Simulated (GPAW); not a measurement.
# Screening of a field by alpha-Al2Se3 ferroelectric layer monolayer, part 2 of 3

How does alpha-Al2Se3 ferroelectric layer monolayer screen a perpendicular field?

GPAW 26.7.0; GPAW, PAW setups; layer in a repeated cell with vacuum, relaxation of atoms and in-plane cell (the session's first sound run).

So far, dipole along the normal (e·Å): step 2 (relaxing the atoms) -0.197; step 3 (plane waves, PBE) -0.120.

## 4. Field on

A uniform field along the normal polarises the slab; the atoms stay fixed, so this is the electronic response alone.

File run.py:

```python
import json
import numpy as np
from ase import Atoms
from gpaw import GPAW, PW
from gpaw.external import ConstantElectricField

slab = Atoms(
    ['Se', 'Al', 'Se', 'Al', 'Se'],
    positions=[
        [0.00000, -0.00000, 7.00000],
        [-0.00000, 2.18803, 8.13295],
        [-0.00000, 2.18803, 10.46756],
        [1.89489, 1.09402, 12.04588],
        [0.00000, 0.00000, 13.27187]],
    cell=[[3.78978, 0.0, 0.0], [-1.89489, 3.28205, 0.0], [0.0, 0.0, 20.2719]],
    pbc=[True, True, False])

slab.calc = GPAW(mode=PW(400), xc='PBE', kpts={'size': (9, 9, 1), 'gamma': True},
                 occupations={'name': 'fermi-dirac', 'width': 0.05}, nbands='200%',
                 convergence={'density': 1e-05}, maxiter=200,
                 poissonsolver={'dipolelayer': 'xy'},
                 external=ConstantElectricField(-0.2, [0, 0, 1]),
                 symmetry={'tolerance': 1e-3}, txt='slab.txt')
result = {}
energy = slab.get_potential_energy()
fermi = slab.calc.get_fermi_level()
v = slab.calc.get_electrostatic_potential().mean((0, 1)) - fermi
n = slab.calc.get_pseudo_density().mean((0, 1))
L = slab.cell[2, 2]
z = np.arange(len(v)) * L / len(v)
low, high = slab.positions[:, 2].min(), slab.positions[:, 2].max()
below, above = np.interp([low - 4.8, high + 4.8], z, v)
slopes = [np.interp(x, z, np.gradient(v, z)) for x in (low - 4.8, high + 4.8)]
eps = np.array([[slab.calc.get_eigenvalues(k, s) for k in range(len(slab.calc.get_ibz_k_points()))]
                for s in range(slab.calc.get_number_of_spins())]) - fermi
top, bottom = eps[eps < 0].max(), eps[eps > 0].min()
dipole = slab.get_dipole_moment()[2]
print(f'energy {energy:.4f} eV, Fermi level {fermi:.4f} eV, dipole {dipole:.5f} e A')
print(f'potential 4.8 A off the faces, from the Fermi level: lower {below:.4f} eV, upper {above:.4f} eV')
print(f'slope of the potential there: lower {slopes[0]:.5f}, upper {slopes[1]:.5f} eV/A')
print(f'nearest levels on the mesh: {top:.4f} and {bottom:.4f} eV')
print('magnetic moment', round(slab.get_magnetic_moment(), 3))
result.update(energy=energy, fermi=fermi, dipole=dipole, below=below, above=above, slopes=slopes, edges=[top, bottom],
              z=z.tolist(), v=v.tolist(), n=n.tolist(), positions=slab.positions.tolist(),
              forces=slab.get_forces(apply_constraint=False).tolist(), moments=slab.get_magnetic_moments().tolist())
json.dump(result, open('result.json', 'w'))
```

Run with:

```sh
OMP_NUM_THREADS=1 OPENBLAS_NUM_THREADS=1 python run.py
```

Wall time 53 s (1 thread of Intel Xeon Platinum 8488C (Sapphire Rapids), shared host); peak memory 0.3 GiB.

Numbers from this step:

```
dipole along the normal                                         : -0.2306 e·Å
levels nearest the Fermi level on the mesh                      : -0.8841, 0.8766 eV from the Fermi level
potential below the slab, the applied field's own ramp left out : 3.081 eV from the Fermi level
potential above the slab, the applied field's own ramp left out : 6.436 eV from the Fermi level
```

The electrostatic potential energy of an electron (without an applied field's), less the Fermi level, planar mean by z:

```
z (Å)  electrostatic potential energy of an electron (without an applied field's), less the Fermi level, planar mean (eV)
  0.0                                                                                                                4.76
  0.5                                                                                                                3.08
  1.0                                                                                                                3.08
  1.5                                                                                                                3.08
  2.0                                                                                                                3.08
  2.5                                                                                                                3.08
  3.0                                                                                                                3.08
  3.5                                                                                                                3.08
  4.0                                                                                                                3.08
  4.5                                                                                                                3.06
  5.0                                                                                                                2.98
  5.5                                                                                                                2.60
  6.0                                                                                                               0.910
  6.5                                                                                                               -5.95
  7.0                                                                                                               -17.5
  7.5                                                                                                               -10.6
  8.0                                                                                                               -10.2
  8.5                                                                                                               -6.32
  9.0                                                                                                              -0.286
  9.5                                                                                                                1.19
 10.0                                                                                                               -4.81
 10.5                                                                                                               -14.3
 11.0                                                                                                               -4.89
 11.5                                                                                                               -3.59
 12.0                                                                                                               -7.82
 12.5                                                                                                               -5.92
 13.0                                                                                                               -11.1
 13.5                                                                                                               -10.2
 14.0                                                                                                                1.46
 14.5                                                                                                                5.26
 15.0                                                                                                                6.17
 15.5                                                                                                                6.37
 16.0                                                                                                                6.42
 16.5                                                                                                                6.43
 17.0                                                                                                                6.44
 17.5                                                                                                                6.44
 18.0                                                                                                                6.44
 18.5                                                                                                                6.44
 19.0                                                                                                                6.44
 19.5                                                                                                                6.44
 20.0                                                                                                                5.98
```

The dipole is now -0.231 e Å, against -0.12 in the run without a field.

## 5. In a field

run.py: that of step 4 with these lines changed.

```diff
@@ -21,3 +21,3 @@
                  poissonsolver={'dipolelayer': 'xy'},
-                 external=ConstantElectricField(-0.2, [0, 0, 1]),
+                 external=ConstantElectricField(-0.1, [0, 0, 1]),
                  symmetry={'tolerance': 1e-3}, txt='slab.txt')
```

It took 56 s on 1 thread; peak memory 0.3 GiB.

This step gave:

| Property | Result |
| --- | --- |
| dipole along the normal | -0.1756 e·Å |
| levels nearest the Fermi level on the mesh | -0.8672, 0.8601 eV from the Fermi level |
| potential below the slab, the applied field's own ramp left out | 3.477 eV from the Fermi level |
| potential above the slab, the applied field's own ramp left out | 6.033 eV from the Fermi level |

The electrostatic potential energy of an electron (without an applied field's), less the Fermi level, planar mean oscillates, so the rows of the table below give means over windows of 1 Å about each position, cut where the curve ends. Its maxima inside the range that stand out by 2 % of the span (Å: eV): 7.7: -9.25, 9.4: 1.44, 11.3: -2.88, 12.6: -6.00, 18.3: 6.03. Its minima: 7.1: -17.3, 8.0: -10.1, 10.5: -14.5, 12.0: -8.13, 13.2: -14.6.

Table of electrostatic potential energy of an electron (without an applied field's), less the Fermi level, planar mean by z; means over each step:

```
z (Å)  electrostatic potential energy of an electron (without an applied field's), less the Fermi level, planar mean (eV)
    0                                                                                                                3.95
    1                                                                                                                3.48
    2                                                                                                                3.48
    3                                                                                                                3.48
    4                                                                                                                3.47
    5                                                                                                                3.32
    6                                                                                                               0.408
    7                                                                                                               -13.3
    8                                                                                                               -9.22
    9                                                                                                              -0.969
   10                                                                                                               -5.80
   11                                                                                                               -6.73
   12                                                                                                               -6.68
   13                                                                                                               -10.5
   14                                                                                                              -0.299
   15                                                                                                                5.66
   16                                                                                                                6.01
   17                                                                                                                6.03
   18                                                                                                                6.03
   19                                                                                                                6.03
   20                                                                                                                5.85
```

The dipole is now -0.176 e Å, against -0.12 in the run without a field.

## 6. In a field

run.py: that of step 5 with these lines changed.

```diff
@@ -21,3 +21,3 @@
                  poissonsolver={'dipolelayer': 'xy'},
-                 external=ConstantElectricField(-0.1, [0, 0, 1]),
+                 external=ConstantElectricField(-0.05, [0, 0, 1]),
                  symmetry={'tolerance': 1e-3}, txt='slab.txt')
```

Run time: 59 s. Hardware: 1 thread; peak memory 0.3 GiB.

The electrostatic potential energy of an electron (without an applied field's), less the Fermi level, planar mean by z:

z (Å), electrostatic potential energy of an electron (without an applied field's), less the Fermi level, planar mean (eV) and a bar from the least value:
```
      0.0        4.8 #############################
      0.5        3.7 ###########################
      1.0        3.7 ###########################
      1.5        3.7 ###########################
      2.0        3.7 ###########################
      2.5        3.7 ###########################
      3.0        3.7 ###########################
      3.5        3.7 ###########################
      4.0        3.7 ###########################
      4.5        3.7 ###########################
      5.0        3.6 ###########################
      5.5        3.2 ###########################
      6.0        1.5 ########################
      6.5       -5.5 ###############
      7.0      -17.1 
      7.5      -10.2 #########
      8.0       -9.9 #########
      8.5       -6.1 ##############
      9.0       -0.1 ######################
      9.5        1.3 ########################
     10.0       -4.8 ################
     10.5      -14.3 ####
     11.0       -5.0 ################
     11.5       -3.8 #################
     12.0       -8.1 ############
     12.5       -6.2 ##############
     13.0      -11.5 #######
     13.5      -10.7 ########
     14.0        0.9 ########################
     14.5        4.7 #############################
     15.0        5.6 ##############################
     15.5        5.8 ##############################
     16.0        5.8 ##############################
     16.5        5.8 ##############################
     17.0        5.8 ##############################
     17.5        5.8 ##############################
     18.0        5.8 ##############################
     18.5        5.8 ##############################
     19.0        5.8 ##############################
     19.5        5.8 ##############################
     20.0        5.5 ##############################
```

## 7. Field on

run.py: that of step 6 with these lines changed.

```diff
@@ -21,3 +21,3 @@
                  poissonsolver={'dipolelayer': 'xy'},
-                 external=ConstantElectricField(-0.05, [0, 0, 1]),
+                 external=ConstantElectricField(0.05, [0, 0, 1]),
                  symmetry={'tolerance': 1e-3}, txt='slab.txt')
```

Wall time 59 s (1 thread); peak memory 0.3 GiB.

The electrostatic potential energy of an electron (without an applied field's), less the Fermi level, planar mean oscillates, so the rows of the table below give means over windows of 1 Å about each position, cut where the curve ends. Its maxima inside the range that stand out by 2 % of the span (Å: eV): 7.7: -8.93, 9.4: 1.55, 11.3: -3.04, 12.6: -6.33, 18.5: 5.43. Its minima: 7.1: -16.9, 8.0: -9.81, 10.5: -14.6, 12.0: -8.38, 13.2: -15.0.

Table of electrostatic potential energy of an electron (without an applied field's), less the Fermi level, planar mean by z; means over each step:

| z (Å) | electrostatic potential energy of an electron (without an applied field's), less the Fermi level, planar mean (eV) |
| --- | --- |
| 0 | 4.33 |
| 1 | 4.08 |
| 2 | 4.08 |
| 3 | 4.08 |
| 4 | 4.07 |
| 5 | 3.91 |
| 6 | 0.951 |
| 7 | -12.8 |
| 8 | -8.94 |
| 9 | -0.803 |
| 10 | -5.77 |
| 11 | -6.84 |
| 12 | -6.93 |
| 13 | -10.8 |
| 14 | -0.819 |
| 15 | 5.08 |
| 16 | 5.41 |
| 17 | 5.43 |
| 18 | 5.43 |
| 19 | 5.43 |
| 20 | 5.33 |

## 8. In a field

run.py: that of step 7 with these lines changed.

```diff
@@ -21,3 +21,3 @@
                  poissonsolver={'dipolelayer': 'xy'},
-                 external=ConstantElectricField(0.05, [0, 0, 1]),
+                 external=ConstantElectricField(0.1, [0, 0, 1]),
                  symmetry={'tolerance': 1e-3}, txt='slab.txt')
```

The job ended after 52 s (1 thread; peak memory 0.3 GiB).

The dipole is now -0.0656 e Å, against -0.12 in the run without a field.

## 9. In a field

run.py: that of step 8 with these lines changed.

```diff
@@ -21,3 +21,3 @@
                  poissonsolver={'dipolelayer': 'xy'},
-                 external=ConstantElectricField(0.1, [0, 0, 1]),
+                 external=ConstantElectricField(0.2, [0, 0, 1]),
                  symmetry={'tolerance': 1e-3}, txt='slab.txt')
```

Wall time 56 s (1 thread); peak memory 0.3 GiB.

The electrostatic potential energy of an electron (without an applied field's), less the Fermi level, planar mean oscillates, so the rows of the table below give means over windows of 1 Å about each position, cut where the curve ends. Its maxima inside the range that stand out by 2 % of the span (Å: eV): 7.7: -8.60, 9.4: 1.67, 11.3: -3.20, 12.6: -6.65. Its minima: 7.1: -16.5, 8.0: -9.53, 10.5: -14.6, 12.0: -8.64, 13.2: -15.4.

Table of electrostatic potential energy of an electron (without an applied field's), less the Fermi level, planar mean by z; means over each step:

z (Å), electrostatic potential energy of an electron (without an applied field's), less the Fermi level, planar mean (eV) and a bar from the least value:
```
        0        4.7 ##############################
        1        4.7 ##############################
        2        4.7 ##############################
        3        4.7 ##############################
        4        4.7 ##############################
        5        4.5 #############################
        6        1.5 ########################
        7      -12.4 
        8       -8.6 #######
        9       -0.6 ####################
       10       -5.7 ############
       11       -7.0 #########
       12       -7.2 #########
       13      -11.2 ##
       14       -1.3 ###################
       15        4.5 #############################
       16        4.8 ##############################
       17        4.8 ##############################
       18        4.8 ##############################
       19        4.8 ##############################
       20        4.8 ##############################
```

The dipole is now -0.0106 e Å, against -0.12 in the run without a field.

[end of part 2 of 3]

[Logs are printed without paths, hosts, clocks, repeated set-up lines and the standing remarks that a program may print on its own settings, such as how far it seeks lower states.]

[Hosts, paths, dates, database ids (printed as entryN), source tags and the programs' standing remarks are cut or masked in the printed files.]
